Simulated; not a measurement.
# Pb/ZrS2/Y under bias, part 2 of 5

Aim: the current through Pb/ZrS2/Y at finite bias, with the potential solved under that bias. The lower electrode is Pb fcc(111), the upper one Y hcp(0001); the barrier is ZrS2 1T layers (two layers in the relaxed core). In the first transport cell, after relaxation, the nearest pair of electrode and barrier is Pb–S at 3.45 Å, at a slant, too long for a bond, at the lower face and Y–S at 2.66 Å, along the normal, at the upper one. A gap without bonds adds to the barrier. All share a net of side 3.557 Å, which strains the lower electrode by +0.0 %, the upper one by -2.8 % and the barrier by -3.1 %, against typed lattice constants near PBE's. The first steps treat the bulk electrodes alone.

PBE+D3(BJ) DFT, plane waves, PAW files (the session's first sound run).

So far: Set-up; The strained electrode, 3 atoms, electrode Pb fcc(111); Layer spacing of the electrode, 2 atoms, electrode Y hcp(0001).

**4. Relaxation**

System of this step: Pb/ZrS2/Y. The cell holds 14 atoms: 4 Pb, 4 S, 2 Zr and 4 Y. Cell: a = 3.557 Å, b = 3.557 Å, c = 47.914 Å, α = 90.0°, β = 90.0°, γ = 120.0°. Vacuum lies along c.

The starting distances are typed guesses, too rough for a quantity that is exponential in distance. A short slab in vacuum serves: only the barrier and the layers next to it are taken over, and later cells can add or drop layers in the barrier's middle. The dipole correction removes the field that unlike faces would set up across the vacuum. Dispersion is added because the sheets are held by van der Waals forces.

Input file input.yaml:

```yaml
crystal:
  lattice:
    - [3.557, 0.0, 0.0]
    - [-1.7785, 3.0804523613, 0.0]
    - [0.0, 0.0, 47.9143257974]
  atoms:
    - { symbol: Pb, position: [0.0, 0.0, 0.1669646785] }
    - { symbol: Pb, position: [0.33333333, 0.66666667, 0.2275713398] }
    - { symbol: Pb, position: [0.66666667, 0.33333333, 0.2881780011] }
    - { symbol: Pb, position: [0.0, 0.0, 0.3487846623] }
    - { symbol: S, position: [0.33333333, 0.66666667, 0.4093093583] }
    - { symbol: Zr, position: [0.0, 0.0, 0.4395717063] }
    - { symbol: S, position: [0.66666667, 0.33333333, 0.4698340542] }
    - { symbol: S, position: [0.33333333, 0.66666667, 0.5309848677] }
    - { symbol: Zr, position: [0.0, 0.0, 0.5612472157] }
    - { symbol: S, position: [0.66666667, 0.33333333, 0.5915095636] }
    - { symbol: "Y", position: [0.66666667, 0.33333333, 0.6520342596] }
    - { symbol: "Y", position: [0.33333333, 0.66666667, 0.7123679469] }
    - { symbol: "Y", position: [0.66666667, 0.33333333, 0.7727016342] }
    - { symbol: "Y", position: [0.33333333, 0.66666667, 0.8330353215] }
kpoints:
  mp_grid: { grid: [8, 8, 1] }
scf:
  occupations: { method: fermi_dirac, width: 0.1 }
  max_iter: 150
hamiltonian:
  xc: pbe
  dispersion: d3bj
efield:
  axis: 3
  dipole_correction: true
relax:
  f_tol: 0.04
  max_steps: 60
output:
  forces: true
```

Launch:

```
dft run input.yaml --threads 4 --pin off --max-ram 16384MiB --backend cpu --events-out ev --progress --plain --runs-dir out
```

Numbers of over 12 decimals in the logs are rounded to 6 here.

Output:

```text
[...]
Crystal: 14 atoms, lattice volume = 525.005 Å³
Basis set: ecut = 420 eV, 10151 PW (Γ), exchange–correlation on 48×48×648 points (8 copies of the dense FFT grid, shifted against one another)
Bands: 89, of which v1, the nominal top of the filled ones, is band 74 counted from 1 (73 counted from 0)
Symmetry: 6 space group operations
[...]
k-points: 10 of 64 (time reversal used)
[...]
SCF iter   1: F=—  HF=-75010.649425 eV  |F-HF|=—  |Δ(HF+E_count)|=         —  Δρ=1.42e-2  dr2=2.73e2  ethr=1.77e-3  p=-0.027 e·Å  D=-9.43e-3 V/Å  ΔV_dip=0.45 eV  dr2_dipole=3.34e2  V_vac-E_F(+/−)=3.57/3.09 eV  ⟨swp⟩=7.9  Hψ=3653  notcnv=0
efield: sawtooth ramp at fractional position 0.9500 (placed from the atoms, in the widest stretch of the axis that holds none; the zero of the levels goes with the place), width 0.1000; the density the first Hamiltonian is built on has a dipole p = -0.027 e·Å; the dipole correction subtracts the counter field D = -9.43e-3 V/Å, which shifts the + side's vacuum level by +0.45 eV against the − side's; the planar-averaged density in the ramp window peaks in size at 2.0e-4 e/Å³
[...]
SCF iter   2: F=—  HF=-75009.646411 eV  |F-HF|=—  |Δ(HF+E_count)|=    1.00e0  Δρ=4.32e-3  dr2=5.78e0  ethr=1.77e-3  p=0.047 e·Å  D=1.63e-2 V/Å  ΔV_dip=-0.78 eV  dr2_dipole=7.47e0  V_vac-E_F(+/−)=3.12/3.90 eV  ⟨swp⟩=1.7  Hψ=1039  notcnv=0
[...]
SCF iter   7: F=-75009.573272 eV  HF=-75009.573304 eV  |F-HF|=3.27e-5  |Δ(HF+E_count)|=   7.02e-6  Δρ=3.45e-5  dr2=2.92e-5  ethr=2.70e-8  p=0.024 e·Å  D=8.32e-3 V/Å  ΔV_dip=-0.40 eV  dr2_dipole=1.31e-5  V_vac-E_F(+/−)=3.42/3.82 eV  ⟨swp⟩=3.5  Hψ=3478  notcnv=0
WARN: efield: at this solve's end the planar-averaged density reaches 7.66e-5 e/Å³ inside the ramp window [0.9291, 0.0709] (bound 1e-5 e/Å³); the window's nearer edge stands 4.60 Å from this solve's nearest atom along the axis. Its work functions, free energy, forces, stress, dipole, levels and responses can be off, and this figure does not tell by how much. A short vacuum, a low `basis.ecutwfc` or `basis.ecutrho_ratio` and negative occupations (`scf.occupations.method`) can put density there. See the manual's quickstart, § The vacuum guard
WARN: dispersion: an atom stands within reach of a switch of its C6 between two reference coordination numbers of its element: through that C6 alone, e_disp changes by 0.025 eV or more while the distances to its neighbours run over a stretch of 0.05 Å that contains this geometry (sites counted from 0 in the run's list of atoms or, in a supercell that it derives, in that cell's: here a list of 14) — site 0 (Pb): coordination number 3.642 (about 3.16 to 4.12 with every neighbour 0.05 Å farther or nearer), switch near 3.409 between the references 3.910 (weight 0.87) and 2.908 (weight 0.13), e_disp changing by some 0.03 eV. [rest of the remark cut]
SCF 1 converged in 7 iterations: F = -75009.573272 eV  dr2 = 2.92e-5
[...]
relax step   1: F+E_penalty+E_count = -75009.57327172 eV  Δ(F+E_penalty+E_count) = +0.000e0 eV  max|allowed force component| = 1.964e0 eV/Å  Δτ_max = 0.0000 Å  (7 SCF iters, dr2 threshold 4.00e-5 eV, accepted)
[...]
SCF iter   1: F=—  HF=-75009.934354 eV  |F-HF|=—  |Δ(HF+E_count)|=         —  Δρ=6.72e-3  dr2=3.67e0  ethr=2.53e-3  p=0.024 e·Å  D=8.32e-3 V/Å  ΔV_dip=-0.40 eV  dr2_dipole=1.58e-2  V_vac-E_F(+/−)=3.44/3.85 eV  ⟨swp⟩=1.0  Hψ=3333  notcnv=0
efield: sawtooth ramp at fractional position 0.9500 (handed on by an earlier solve), width 0.1000; the density the first Hamiltonian is built on has a dipole p = 0.024 e·Å; the dipole correction subtracts the counter field D = 8.32e-3 V/Å, which shifts the + side's vacuum level by -0.40 eV against the − side's; the planar-averaged density in the ramp window peaks in size at 3.7e-5 e/Å³
[...]
SCF iter   2: F=—  HF=-75009.834386 eV  |F-HF|=—  |Δ(HF+E_count)|=   1.00e-1  Δρ=4.48e-3  dr2=3.97e-1  ethr=2.48e-3  p=0.037 e·Å  D=1.28e-2 V/Å  ΔV_dip=-0.61 eV  dr2_dipole=2.54e-2  V_vac-E_F(+/−)=3.24/3.85 eV  ⟨swp⟩=2.5  Hψ=1258  notcnv=0
[...]
SCF iter   6: F=-75009.777022 eV  HF=-75009.777083 eV  |F-HF|=6.14e-5  |Δ(HF+E_count)|=   1.10e-5  Δρ=5.71e-5  dr2=7.67e-5  ethr=6.76e-8  p=0.028 e·Å  D=9.75e-3 V/Å  ΔV_dip=-0.47 eV  dr2_dipole=1.13e-5  V_vac-E_F(+/−)=3.39/3.86 eV  ⟨swp⟩=3.8  Hψ=3732  notcnv=0
[...]
SCF 2 converged in 6 iterations: F = -75009.777022 eV  dr2 = 7.67e-5
relax step   2: F+E_penalty+E_count = -75009.77702174 eV  Δ(F+E_penalty+E_count) = -2.038e-1 eV  max|allowed force component| = 7.245e-1 eV/Å  Δτ_max = 0.1929 Å  (6 SCF iters, dr2 threshold 1.00e-4 eV, accepted)
[...]
SCF iter   6: F=-75009.864237 eV  HF=-75009.864248 eV  |F-HF|=1.16e-5  |Δ(HF+E_count)|=   6.86e-7  Δρ=3.14e-5  dr2=1.85e-5  ethr=2.22e-8  p=0.028 e·Å  D=9.69e-3 V/Å  ΔV_dip=-0.46 eV  dr2_dipole=9.34e-7  V_vac-E_F(+/−)=3.41/3.87 eV  ⟨swp⟩=3.3  Hψ=3405  notcnv=0
[...]
SCF 3 converged in 6 iterations: F = -75009.864237 eV  dr2 = 1.85e-5
relax step   3: F+E_penalty+E_count = -75009.86423671 eV  Δ(F+E_penalty+E_count) = -8.721e-2 eV  max|allowed force component| = 1.663e-1 eV/Å  Δτ_max = 0.1563 Å  (6 SCF iters, dr2 threshold 3.28e-5 eV, accepted)
[...]
relax step   4: F+E_penalty+E_count = -75009.87283466 eV  Δ(F+E_penalty+E_count) = -8.598e-3 eV  max|allowed force component| = 1.461e-1 eV/Å  Δτ_max = 0.0667 Å  (7 SCF iters, dr2 threshold 1.73e-6 eV, accepted)
[...]
relax step   5: F+E_penalty+E_count = -75009.87741482 eV  Δ(F+E_penalty+E_count) = -4.580e-3 eV  max|allowed force component| = 4.669e-2 eV/Å  Δτ_max = 0.0799 Å  (9 SCF iters, accepted)
SCF iter   1: F=—  HF=-75009.878675 eV  |F-HF|=—  |Δ(HF+E_count)|=         —  Δρ=5.38e-4  dr2=2.18e-2  ethr=7.98e-5  p=0.028 e·Å  D=9.55e-3 V/Å  ΔV_dip=-0.46 eV  dr2_dipole=1.91e-4  V_vac-E_F(+/−)=3.42/3.88 eV  ⟨swp⟩=2.8  Hψ=1562  notcnv=0
[...]
SCF iter   7: F=-75009.878595 eV  HF=-75009.878595 eV  |F-HF|=2.04e-9  |Δ(HF+E_count)|=   2.35e-8  Δρ=1.05e-6  dr2=1.54e-8  ethr=6.76e-11  p=0.028 e·Å  D=9.62e-3 V/Å  ΔV_dip=-0.46 eV  dr2_dipole=2.54e-10  V_vac-E_F(+/−)=3.42/3.88 eV  ⟨swp⟩=5.0  Hψ=3083  notcnv=0
[...]
SCF 6 converged in 7 iterations: F = -75009.878595 eV  dr2 = 1.54e-8
relax step   6: F+E_penalty+E_count = -75009.87859501 eV  Δ(F+E_penalty+E_count) = -1.180e-3 eV  max|allowed force component| = 2.057e-2 eV/Å  Δτ_max = 0.0174 Å  (7 SCF iters, accepted)
SCF converged after 7 iterations
Free energy (F): -75009.878595 eV
[...]
Internal energy: -75009.485020 eV  (E = F + TS)
E sigma→0 (E₀):  -75009.681807 eV
Entropy (-TS):   -0.393575 eV (-28.113 meV/atom)
Fermi energy:    6.117308 eV
Dipole field:    D = 0.009605 V/Å  (p = 0.027869 e·Å, saw-weighted, corrected)
Work function:   Φ+ = 3.4184 eV   Φ− = 3.8795 eV
Levels:          The Fermi level and band energies are counted from a zero that moves with the ramp; work functions are not
Vacuum region:   at the solve's end the planar-averaged density reaches 3.75e-5 e/Å³ inside the ramp window [0.9291, 0.0709] (bound 1e-5 e/Å³)
[...]
--- Forces (eV/Å), atoms counted from 1 ---
  atom   1  Pb    -0.00000000    -0.00000000     0.00452456
  atom   2  Pb     0.00000000     0.00000000     0.00219651
  atom   3  Pb     0.00000000    -0.00000000     0.00898151
  atom   4  Pb     0.00000000     0.00000000     0.00087848
  atom   5  S     -0.00000000    -0.00000000    -0.02057536
  atom   6  Zr     0.00000000     0.00000000    -0.01180884
  atom   7  S      0.00000000     0.00000000     0.01506483
  atom   8  S     -0.00000000    -0.00000000    -0.01612217
  atom   9  Zr    -0.00000000    -0.00000000     0.01113314
  atom  10  S      0.00000000     0.00000000     0.01536350
  atom  11  Y     -0.00000000    -0.00000000    -0.00245184
  atom  12  Y      0.00000000    -0.00000000    -0.00205915
  atom  13  Y      0.00000000     0.00000000    -0.00162301
  atom  14  Y      0.00000000    -0.00000000    -0.00354599
  max |Σ_I F_I| component: 4.38e-5 eV/Å
--- Relaxed structure (6 steps of the walk, 6 accepted, 0 SCFs on fresh bases) ---
  F+E_penalty+E_count = -75009.87859501 eV   max|allowed force component| = 2.057e-2 eV/Å
  atoms:
    - { symbol: Pb, position: [1.0703260755381223e-17, 0, 0.174122] }
    - { symbol: Pb, position: [0.333333, 0.666667, 0.231999] }
    - { symbol: Pb, position: [0.666667, 0.333333, 0.292193] }
    - { symbol: Pb, position: [3.3105738780210867e-18, 0, 0.350998] }
    - { symbol: S, position: [0.333333, 0.666667, 0.408815] }
    - { symbol: Zr, position: [2.3735974004363413e-18, 0, 0.441159] }
    - { symbol: S, position: [0.666667, 0.333333, 0.472142] }
    - { symbol: S, position: [0.333333, 0.666667, 0.529446] }
    - { symbol: Zr, position: [-1.5307581672462777e-18, 0, 0.560224] }
    - { symbol: S, position: [0.666667, 0.333333, 0.593359] }
    - { symbol: Y, position: [0.666667, 0.333333, 0.648887] }
    - { symbol: Y, position: [0.333333, 0.666667, 0.707569] }
    - { symbol: Y, position: [0.666667, 0.333333, 0.767583] }
    - { symbol: Y, position: [0.333333, 0.666667, 0.825599] }
```

Wall time 61 s (4 threads of Arm Neoverse V2, shared host); peak memory 1.4 GiB.

Relaxation path:

```csv
step,energy less that of the first step (eV),largest force component (eV/Å)
1,0.0000,1.9644
2,-0.2038,0.7245
3,-0.2910,0.1663
4,-0.2996,0.1461
5,-0.3041,0.0467
6,-0.3053,0.0206
```

Forces are held to the 6 operations that the run works with; a distortion that breaks them can't arise in this run.

The atoms that moved most (Å):

```csv
atom,dx,dy,dz,length
Y14,0.000,0.000,-0.356,0.356
Pb1,0.000,0.000,0.343,0.343
Y13,0.000,0.000,-0.245,0.245
Y12,0.000,0.000,-0.230,0.230
Pb2,0.000,0.000,0.212,0.212
Pb3,0.000,0.000,0.192,0.192
Y11,0.000,0.000,-0.151,0.151
S7,0.000,0.000,0.111,0.111
```

The relaxed structure:

```cif
data_structure
_symmetry_space_group_name_H-M 'P 1'
_symmetry_Int_Tables_number 1
_cell_length_a 3.5570
_cell_length_b 3.5570
_cell_length_c 47.9143
_cell_angle_alpha 90.000
_cell_angle_beta 90.000
_cell_angle_gamma 120.000
_cell_volume 525.01
loop_
_atom_site_label
_atom_site_type_symbol
_atom_site_fract_x
_atom_site_fract_y
_atom_site_fract_z
_atom_site_occupancy
Pb1 Pb 0.00000 0.00000 0.17412 1
Pb2 Pb 0.33333 0.66667 0.23200 1
Pb3 Pb 0.66667 0.33333 0.29219 1
Pb4 Pb 0.00000 0.00000 0.35100 1
S5 S 0.33333 0.66667 0.40882 1
Zr6 Zr 0.00000 0.00000 0.44116 1
S7 S 0.66667 0.33333 0.47214 1
S8 S 0.33333 0.66667 0.52945 1
Zr9 Zr 0.00000 0.00000 0.56022 1
S10 S 0.66667 0.33333 0.59336 1
Y11 Y 0.66667 0.33333 0.64889 1
Y12 Y 0.33333 0.66667 0.70757 1
Y13 Y 0.66667 0.33333 0.76758 1
Y14 Y 0.33333 0.66667 0.82560 1
```

This step gave:

```
free energy  : -75009.8786 eV
Fermi energy : 6.117 eV
```

The largest force component on a free atom ends at 0.021 eV/Å. At one or more of this run's solves the program warned of density in the dipole ramp over its bound, where dipole, forces and levels can be off.

(Part 2 of 5 ends here.)

[Logs are printed without paths, hosts, clocks, repeated set-up lines and the standing remarks that a program may print on its own settings, such as how far it seeks lower states.]

[Hosts, paths, dates, database ids (printed as entryN), source tags and the programs' standing remarks are cut or masked in the printed files.]
